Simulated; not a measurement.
**linear Cs chain: one chain at several levels of theory**

Aim: how far do the period, the moment and the conductance of the linear Cs chain depend on the functional, the datasets and spin-orbit coupling, and at what cost?

Main program and level: unnamed code; DFT PBE, plane waves, PAW; relaxation of a chain's period, in the first sound run; inputs show where later runs differ.

### Step 1. The structure

The cell holds 1 atom: 1 Cs. Cell: a = 12.000 Å, b = 12.000 Å, c = 4.538 Å, α = 90.0°, β = 90.0°, γ = 90.0°. Vacuum lies along a and b. The structure's axis is c.

### Step 2. Relaxation of atoms and period, level PBE, cutoff 420 eV

Band widths follow the bond lengths, so the chain is relaxed first. The atoms and the third cell vector are free; the box across stays fixed as vacuum. Moments are seeded so that a magnetic state can form if it lies lower. A Fermi-Dirac smearing is set since the result may be a metal. The pressure printed is a third of the stress's trace over the whole box, vacuum included; only the stress along the axis is relaxed.

input.yaml

```yaml
crystal:
  lattice:
    - [12.0, 0.0, 0.0]
    - [0.0, 12.0, 0.0]
    - [0.0, 0.0, 4.5384]
  atoms:
    - { symbol: Cs, position: [0.5, 0.5, 0.0], spin: 0.5 }
magnetization:
  spin_polarized: true
kpoints:
  mp_grid: { grid: [1, 1, 18] }
scf:
  occupations: { method: fermi_dirac, width: 0.05 }
hamiltonian:
  xc: pbe
relax:
  cell: { fix: [a, b, alpha, beta, gamma] }
  max_steps: 60
```

Command:

```
> dft run input.yaml --threads 4 --pin off --max-ram 16384MiB --backend cpu --events-out ev --progress --plain --runs-dir out
```

Numbers of over 12 decimals in the logs are rounded to 6 here.

What it wrote:

```text
Engine: dft, aarch64-unknown-linux-gnu
Pseudopotentials: kind: paw
Pseudopotential: Cs, paw, valence charge 9, recommended cutoff 420 eV (normal), Cs.paw
Functional definition: PBE
  parameter kappa = 0.804
  parameter beta = 0.066725
  exchange = pbe_x(kappa = kappa, mu = beta*pi^2/3)
  correlation = pbe_c(beta = beta)
Crystal: 1 atoms, lattice volume = 653.530 Å³
Basis set: ecut = 420 eV, 12847 PW (Γ), exchange–correlation on 162×162×64 points (8 copies of the dense FFT grid, shifted against one another)
Bands: 9, of which v1, the nominal top of the filled ones, is band 5 counted from 1 (4 counted from 0)
Symmetry: 16 space group operations
Space group: P4/mmm (ITA 123), of the structure as read, at distance tolerance 8.7e-5 Å
Magnetic group: BNS 123.339 (UNI 999), of the structure as read, at distance tolerance 8.7e-5 Å
k-points: 10 of 18
Non-local potential: Cs, projectors of the file, l = 0: 3, l = 1: 2, l = 2: 2, l = 3: 2
PAW form: soft (Blöchl's): semilocal exchange-correlation on the pseudo side does not see the compensation charge
PAW one-centre angular grid: Cs, 194 points (default); XC on 64 Gauss nodes
Initial density: superposition of atomic densities (neutral atoms: chi_scale 0, normalization atom)
Starting moments: Σ|m| = 0.5 μB on 1 of 1 site
Initial wavefunctions: pseudopotential atomic-orbital guess
Functional: x = pbe(κ = 0.804, μ = 0.219515), c = pbe(β = 0.066725)
iter 1 solved again at ethr=3.14e-4 eV; its pass at ethr=3.10e-3 eV (dr2=2.82e-2 eV) is discarded
SCF iter   1: F=—  HF=-5670.327139 eV  |F-HF|=—  |Δ(HF+E_count)|=         —  Δρ=2.84e-3 (↑2.84e-3 ↓2.14e-3)  dr2=4.40e-2  dr2_m=3.49e-2  M=0.019 μB ∫|m|=0.024 μB  β_m=0.30  ethr=3.14e-4  ⟨swp⟩=1.0  Hψ=2082  notcnv=0
eigensolver tolerance schedule calibrated: the retry pair's looser diagonalisation under-reported the residual by θ = 0.36 (0.36/decade); ethr = c·dr2/N_el runs at the constant in force after the calibration composes with the one it found (an armed cap, an earlier calibration), c = 7.7e-3
preconditioner: auto → Resta (q_TF=auto, 1.336 Å⁻¹)  ε∞=1.6  [insulator: Δε(μ)=0.203 eV  Ē_g=1.825 eV  σ=0.050 eV  W_gap=0.77  n_scr=20 (ndim 8)  ℏωp=1.5 eV  f_vac=0.626  D(μ)=0.59/eV (n_scr^D=0)  ε∞_Penn≈1.6  vacuum switching on, ρ_ref=2.4e-4 e/Å³]
spin=Collinear: Resta preconditioning applied to the charge; magnetization (m = ρ↑ − ρ↓) channel mixes plain (no charge-response kernel on spin).
SCF iter   2: F=—  HF=-5670.349764 eV  |F-HF|=—  |Δ(HF+E_count)|=   2.26e-2  Δρ=1.97e-3 (↑1.97e-3 ↓1.56e-3)  dr2=2.20e-2  dr2_m=1.75e-2  M=0.014 μB ∫|m|=0.018 μB  β_m=0.30  ethr=3.77e-5  ⟨swp⟩=3.3  Hψ=438  notcnv=0
SCF iter   3: F=—  HF=-5670.362839 eV  |F-HF|=—  |Δ(HF+E_count)|=   1.31e-2  Δρ=1.30e-3 (↑1.14e-3 ↓1.30e-3)  dr2=1.18e-3  dr2_m=8.78e-3  M=0.010 μB ∫|m|=0.013 μB  β_m=0.30  ethr=1.89e-5  ⟨swp⟩=3.7  Hψ=445  notcnv=0
SCF iter   4: F=—  HF=-5670.367435 eV  |F-HF|=—  |Δ(HF+E_count)|=   4.60e-3  Δρ=8.86e-4 (↑8.34e-4 ↓8.86e-4)  dr2=1.29e-4  dr2_m=4.41e-3  M=0.007 μB ∫|m|=0.009 μB  β_m=0.30  ethr=1.02e-6  ⟨swp⟩=2.3  Hψ=278  notcnv=0
SCF iter   5: F=—  HF=-5670.369688 eV  |F-HF|=—  |Δ(HF+E_count)|=   2.25e-3  Δρ=6.10e-4 (↑6.10e-4 ↓6.08e-4)  dr2=1.33e-5  dr2_m=2.22e-3  M=0.005 μB ∫|m|=0.007 μB  β_m=0.30  ethr=1.10e-7  ⟨swp⟩=3.0  Hψ=317  notcnv=0
SCF iter   6: F=—  HF=-5670.370778 eV  |F-HF|=—  |Δ(HF+E_count)|=   1.09e-3  Δρ=4.32e-4 (↑4.32e-4 ↓4.32e-4)  dr2=1.30e-6  dr2_m=1.12e-3  M=0.004 μB ∫|m|=0.005 μB  β_m=0.30  ethr=1.14e-8  ⟨swp⟩=3.5  Hψ=334  notcnv=0
Mixer restart at iter 6: flushing history
spin-set hold released at iteration 6 (site moments contracting): the magnetisation degrees of freedom join the quasi-Newton model from the next iteration; the mixer history was flushed
SCF iter   7: F=—  HF=-5670.371314 eV  |F-HF|=—  |Δ(HF+E_count)|=   5.36e-4  Δρ=3.07e-4 (↑3.07e-4 ↓3.07e-4)  dr2=6.93e-7  dr2_m=5.63e-4  M=0.003 μB ∫|m|=0.004 μB  β_m=0.65  ethr=1.12e-9  ⟨swp⟩=3.0  Hψ=345  notcnv=0
SCF iter   8: F=—  HF=-5670.371860 eV  |F-HF|=—  |Δ(HF+E_count)|=   5.46e-4  Δρ=4.07e-6 (↑4.07e-6 ↓3.73e-6)  dr2=1.14e-8  dr2_m=9.05e-8  M=0.000 μB ∫|m|=0.001 μB  β_m=0.82  ethr=5.94e-10  ⟨swp⟩=4.5  Hψ=436  notcnv=0
SCF iter   9: F=—  HF=-5670.371963 eV  |F-HF|=—  |Δ(HF+E_count)|=   1.02e-4  Δρ=1.85e-6 (↑1.85e-6 ↓1.31e-6)  dr2=3.43e-8  dr2_m=1.46e-8  M=0.000 μB ∫|m|=0.000 μB  β_m=0.91  ethr=9.81e-12  ⟨swp⟩=5.1  Hψ=556  notcnv=0
SCF iter  10: F=—  HF=-5670.371963 eV  |F-HF|=—  |Δ(HF+E_count)|=   2.37e-7  Δρ=7.77e-7 (↑6.83e-7 ↓7.77e-7)  dr2=1.72e-9  dr2_m=3.10e-9  M=0.000 μB ∫|m|=0.000 μB  β_m=0.96  ethr=9.81e-12  ⟨swp⟩=4.2  Hψ=499  notcnv=0
SCF iter  11: F=—  HF=-5670.371963 eV  |F-HF|=—  |Δ(HF+E_count)|=   5.98e-8  Δρ=2.64e-7 (↑2.25e-7 ↓2.64e-7)  dr2=1.21e-10  dr2_m=3.37e-10  M=0.000 μB ∫|m|=0.000 μB  β_m=0.98  ethr=1.48e-12  ⟨swp⟩=3.8  Hψ=449  notcnv=0
SCF iter  12: F=—  HF=-5670.371963 eV  |F-HF|=—  |Δ(HF+E_count)|=   7.10e-9  Δρ=7.25e-8 (↑5.97e-8 ↓7.25e-8)  dr2=8.81e-11  dr2_m=2.05e-11  M=0.000 μB ∫|m|=0.000 μB  β_m=0.99  ethr=1.00e-12  ⟨swp⟩=3.2  Hψ=408  notcnv=0
SCF iter  13: F=-5670.371963 eV  HF=-5670.371963 eV  |F-HF|=1.26e-9  |Δ(HF+E_count)|=   2.10e-9  Δρ=1.21e-8 (↑7.50e-9 ↓1.21e-8)  dr2=7.33e-12  dr2_m=4.31e-13  M=-0.000 μB ∫|m|=0.000 μB  ethr=1.00e-12  ⟨swp⟩=2.5  Hψ=363  notcnv=0
WARN: the starting moments were not kept: the SCF closed with an absolute magnetisation of 2.8e-6 μB, where they sum to 0.5 μB in size (1 site). That is at most 0.1 of that sum. Measured as dr2_m measures the in/out step, that magnetisation stands 2.6e-13 eV from none, at or under the dr2_threshold of 1.0e-7 eV: it is no larger than a step whose dr2_m would equal this threshold. The system may hold no moment; this SC [...]
SCF 1 converged in 13 iterations: F = -5670.371963 eV  dr2 = 7.33e-12
  greatest PAW one-centre occupation: 0.932 electrons in one spin orbital (limit 2), on the Cs atom at site 0 (counted from 0), in its partial waves of l = 0
relax step   1: F+E_penalty+E_count = -5670.37196301 eV  Δ(F+E_penalty+E_count) = +0.000e0 eV  max|allowed force component| = 0.000e0 eV/Å  Δτ_max = 0.0000 Å  P = +0.041 GPa  Ω = 653.530 Å³  fix = [a, b, alpha, beta, gamma]  reactions: a -0.018, b -0.018 GPa  (13 SCF iters, dr2 threshold 1.00e-7 eV, accepted)
Crystal: 1 atoms, lattice volume = 656.387 Å³
Basis set: ecut = 420 eV, 12863 PW (Γ), exchange–correlation on 162×162×64 points (8 copies of the dense FFT grid, shifted against one another)
Initial density: handed on by an earlier stage of this run
[...]
the starting moments were not kept: the SCF closed with an absolute magnetisation of 1.1e-5 μB, where they sum to 0.5 μB in size (1 site). That is at most 0.1 of that sum. Measured as dr2_m measures the in/out step, that magnetisation stands 5.1e-12 eV from none, at or under the dr2_threshold of 5.6e-8 eV: it is no larger than a step whose dr2_m would equal this threshold.
SCF 3 converged in 7 iterations: F = -5670.395018 eV  dr2 = 4.16e-12
  greatest PAW one-centre occupation: 0.931 electrons in one spin orbital (limit 2), on the Cs atom at site 0 (counted from 0), in its partial waves of l = 0
relax step   3: F+E_penalty+E_count = -5670.39501758 eV  Δ(F+E_penalty+E_count) = -2.030e-2 eV  max|allowed force component| = 0.000e0 eV/Å  Δτ_max = 0.0000 Å  P = +0.008 GPa  Ω = 688.247 Å³  energy of the carried Pulay correction = -1.055e-5 eV  fix = [a, b, alpha, beta, gamma]  reactions: a -0.017, b -0.017 GPa  (7 SCF iters, dr2 threshold 5.62e-8 eV, accepted)
[...]
relax step   4: F+E_penalty+E_count = -5670.39957047 eV  Δ(F+E_penalty+E_count) = -4.553e-3 eV  max|allowed force component| = 0.000e0 eV/Å  Δτ_max = 0.0000 Å  P = -0.007 GPa  Ω = 708.880 Å³  energy of the carried Pulay correction = -1.665e-5 eV  fix = [a, b, alpha, beta, gamma]  reactions: a -0.017, b -0.017 GPa  (7 SCF iters, dr2 threshold 8.69e-9 eV, accepted)
[...]
relax step   5: F+E_penalty+E_count = -5670.39985063 eV  Δ(F+E_penalty+E_count) = -2.802e-4 eV  max|allowed force component| = 0.000e0 eV/Å  Δτ_max = 0.0000 Å  P = -0.011 GPa  Ω = 714.939 Å³  energy of the carried Pulay correction = -1.842e-5 eV  fix = [a, b, alpha, beta, gamma]  reactions: a -0.017, b -0.017 GPa  (6 SCF iters, accepted)
Basis set: ecut = 420 eV, 13961 PW (Γ), exchange–correlation on 162×162×72 points (8 copies of the dense FFT grid, shifted against one another)
Initial wavefunctions: pseudopotential atomic-orbital guess (no wavefunctions were taken with the density)
iter 1 solved again at ethr=2.49e-5 eV; its pass at ethr=3.10e-3 eV (dr2=2.24e-3 eV) is discarded
SCF iter   1: F=—  HF=-5670.399886 eV  |F-HF|=—  |Δ(HF+E_count)|=         —  Δρ=3.55e-6 (↑3.55e-6 ↓3.55e-6)  dr2=3.82e-8  dr2_m=3.53e-12  M=-0.000 μB ∫|m|=0.000 μB  β_m=0.30  ethr=2.49e-5  ⟨swp⟩=2.7  Hψ=2216  notcnv=0
eigensolver tolerance schedule: the retry pair's looser diagonalisation over-reported the residual by 58715.12 of it (diagonalisation noise at an unbounded share of the residual, at the tolerance the schedule requests for it); recorded, not acted on — ethr = c·dr2/N_el stays at c = 1.0e-1
preconditioner: auto → Resta (q_TF=auto, 1.316 Å⁻¹)  ε∞=1.6  [insulator: Δε(μ)=0.230 eV  Ē_g=1.756 eV  σ=0.050 eV  W_gap=0.82  n_scr=22 (ndim 8)  ℏωp=1.4 eV  f_vac=0.651  D(μ)=0.75/eV (n_scr^D=0)  ε∞_Penn≈1.6  vacuum switching on, ρ_ref=2.2e-4 e/Å³]
spin=Collinear: Resta preconditioning applied to the charge; magnetization (m = ρ↑ − ρ↓) channel mixes plain (no charge-response kernel on spin).
SCF iter   2: F=—  HF=-5670.399926 eV  |F-HF|=—  |Δ(HF+E_count)|=   3.99e-5  Δρ=2.55e-6 (↑2.55e-6 ↓2.54e-6)  dr2=2.25e-8  dr2_m=2.46e-12  M=-0.000 μB ∫|m|=0.000 μB  β_m=0.59  ethr=4.24e-10  ⟨swp⟩=3.6  Hψ=372  notcnv=0
SCF iter   3: F=—  HF=-5670.399930 eV  |F-HF|=—  |Δ(HF+E_count)|=   4.23e-6  Δρ=7.37e-7 (↑7.37e-7 ↓7.35e-7)  dr2=2.21e-9  dr2_m=8.25e-13  M=-0.000 μB ∫|m|=0.000 μB  β_m=0.62  ethr=2.50e-10  ⟨swp⟩=3.7  Hψ=296  notcnv=0
SCF iter   4: F=—  HF=-5670.399930 eV  |F-HF|=—  |Δ(HF+E_count)|=   5.42e-7  Δρ=1.66e-7 (↑1.65e-7 ↓1.66e-7)  dr2=7.58e-10  dr2_m=2.17e-13  M=-0.000 μB ∫|m|=0.000 μB  β_m=0.72  ethr=2.45e-11  ⟨swp⟩=2.9  Hψ=284  notcnv=0
SCF iter   5: F=—  HF=-5670.399930 eV  |F-HF|=—  |Δ(HF+E_count)|=   4.84e-7  Δρ=7.94e-8 (↑7.85e-8 ↓7.94e-8)  dr2=1.95e-10  dr2_m=6.64e-14  M=-0.000 μB ∫|m|=0.000 μB  β_m=0.86  ethr=8.42e-12  ⟨swp⟩=2.7  Hψ=248  notcnv=0
SCF iter   6: F=—  HF=-5670.399930 eV  |F-HF|=—  |Δ(HF+E_count)|=  3.94e-10  Δρ=2.79e-8 (↑2.76e-8 ↓2.79e-8)  dr2=2.78e-11  dr2_m=9.15e-15  M=-0.000 μB ∫|m|=0.000 μB  β_m=0.91  ethr=2.17e-12  ⟨swp⟩=2.7  Hψ=283  notcnv=0
SCF iter   7: F=-5670.399930 eV  HF=-5670.399930 eV  |F-HF|=3.82e-11  |Δ(HF+E_count)|=  7.91e-11  Δρ=1.41e-8 (↑1.41e-8 ↓1.40e-8)  dr2=6.69e-12  dr2_m=1.21e-15  M=-0.000 μB ∫|m|=0.000 μB  ethr=1.00e-12  ⟨swp⟩=5.0  Hψ=558  notcnv=0
the starting moments were not kept: the SCF closed with an absolute magnetisation of 2.1e-7 μB, where they sum to 0.5 μB in size (1 site). That is at most 0.1 of that sum. Measured as dr2_m measures the in/out step, that magnetisation stands 1.3e-15 eV from none, at or under the dr2_threshold of 1.0e-11 eV: it is no larger than a step whose dr2_m would equal this threshold.
SCF 6 converged in 7 iterations: F = -5670.399930 eV  dr2 = 6.69e-12
relax step   6: F+E_penalty+E_count = -5670.39992987 eV  Δ(F+E_penalty+E_count) = -7.924e-5 eV  max|allowed force component| = 0.000e0 eV/Å  Δτ_max = 0.0000 Å  P = -0.010 GPa  Ω = 714.939 Å³  fix = [a, b, alpha, beta, gamma]  reactions: a -0.017, b -0.017 GPa  stress off target by 2.28e-3 GPa on what of the cell is left free  SCF on the basis re-selected at this cell (its energy is not comparable with the rows above)  (7 SCF iters)
basis re-selected at this cell: Δ(F+E_penalty+E_count) = -7.924e-5 eV, ΔP = +0.000 GPa vs the last step (what re-selecting the basis moved, of the pressure what is left beyond the Pulay correction that the steps carried, after the strain that the cell walked since its last selection, with what the two solves' SCF thresholds leave and, on support functions, any second-order correction that the steps lacked; it is no measure of the basis error at this ecutwfc). The dense FFT grid was sized anew with the basis: this SCF ran on 81×81×36 points, the steps before it on 81×81×32, so part of this shift can come from that change (see relax.cell in the input reference). [rest of the remark cut]
SCF converged after 7 iterations
Magnetization: -0.0000 μB (4.5000 up, 4.5000 down)
Absolute magnetization: 0.0000 μB (∫|ρ↑−ρ↓|, with the PAW one-centre terms)
Spin contamination: 0.0000 ħ² per cell (⟨S²⟩ above its minimum at these occupations)
Per-site moments (μB) at R_I (Å): [(-3.200066542981801e-8, 2.048002)]
Free energy (F): -5670.399930 eV
Harris-Foulkes:  -5670.399930 eV  (|F-HF|=3.82e-11)
Internal energy: -5670.392888 eV  (E = F + TS)
E sigma→0 (E₀):  -5670.396409 eV
Entropy (-TS):   -0.007042 eV (-7.042 meV/atom)
Fermi energy:    -1.377722 eV
--- Per-component energies (eV) ---
  E_band       = -128.032397
  E_kinetic    = 140.192841
  E_local      = -794.152629  (includes V_loc(G=0)·N_el)
  E_nonlocal   = 30.307186
  E_hartree    = 320.115273
  E_xc         = -172.277296
  E_vxc        = -123.739611  (∫ρ·V_xc dr)
  E_paw        = -5066.792621  (= ΣΔE_a)
  E_vpaw       = -20.870775  (= ΣTr[D̂ρ^β])
  E_aug_tail   = -0.000001  (compensation charges beyond the density's cutoff)
  E_ewald      = -127.785642
  E_smearing   = -0.007042  (= −TS)
  E_closure    = 0.000000  (closes the sum)
  Σ components = -5670.399930   (vs F -5670.399930, Δ=0.00e0)
--- Forces (eV/Å), atoms counted from 1 ---
  atom   1  Cs     0.00000000     0.00000000     0.00000000
  max |Σ_I F_I| component: 9.47e-30 eV/Å
--- Stress (GPa, compression-positive) ---
       -0.016848       0.000000       0.000000
        0.000000      -0.016848       0.000000
        0.000000       0.000000       0.002285
  P = ⅓ Tr σ = -0.0105 GPa (-0.105 kbar)
--- Relaxed structure (5 steps of the walk, 5 accepted, 1 SCFs on fresh bases) ---
  F+E_penalty+E_count = -5670.39992987 eV   max|allowed force component| = 0.000e0 eV/Å   (the final SCF, on the basis selected at the relaxed cell)
  cell:  # Å, volume = 714.9388 Å³
    - [12.0, 0.0, 0.0]
    - [0.0, 12.0, 0.0]
    - [0.0, 0.0, 4.964853]
  atoms:
    - { symbol: Cs, position: [0.5, 0.5, 0.0] }
```

The job ended after 19 s (4 threads of Arm Neoverse V1, shared host; peak memory 0.84 GiB).

Step by step:

```csv
step,energy less that of the first step (eV),largest force component (eV/Å),pressure (GPa),volume (Å³)
1,0.0000,0.0000,0.04,653.53
2,-0.0028,0.0000,0.04,656.39
3,-0.0231,0.0000,0.01,688.25
4,-0.0276,0.0000,-0.01,708.88
5,-0.0279,0.0000,-0.01,714.94
6*,-0.0280,0.0000,-0.01,714.94
```

Relaxation steps marked * repeat the geometry before them on a plane-wave basis chosen anew for their cell, so energy and pressure can jump there.

```csv
cell as run,before,after,change
c (Å),4.538,4.965,+9.4 %
```

Final coordinates:

```xyz
1
Lattice="12.0000 0.0000 0.0000 0.0000 12.0000 0.0000 0.0000 0.0000 4.9649" Properties=species:S:1:pos:R:3
Cs    6.0000    6.0000    0.0000
```

Numbers from this step:

| Quantity | Value |
| --- | --- |
| energy at zero smearing | -5670.3964 eV |
| cell length along the wire | 4.965 Å |

The cell's length comes to 4.965 Å with no moment.

[end of part 1 of 3]

[Logs are printed without paths, hosts, clocks, repeated set-up lines and the standing remarks that a program may print on its own settings, such as how far it seeks lower states.]

[Hosts, paths, dates, database ids (printed as entryN), source tags and the programs' standing remarks are cut or masked in the printed files.]
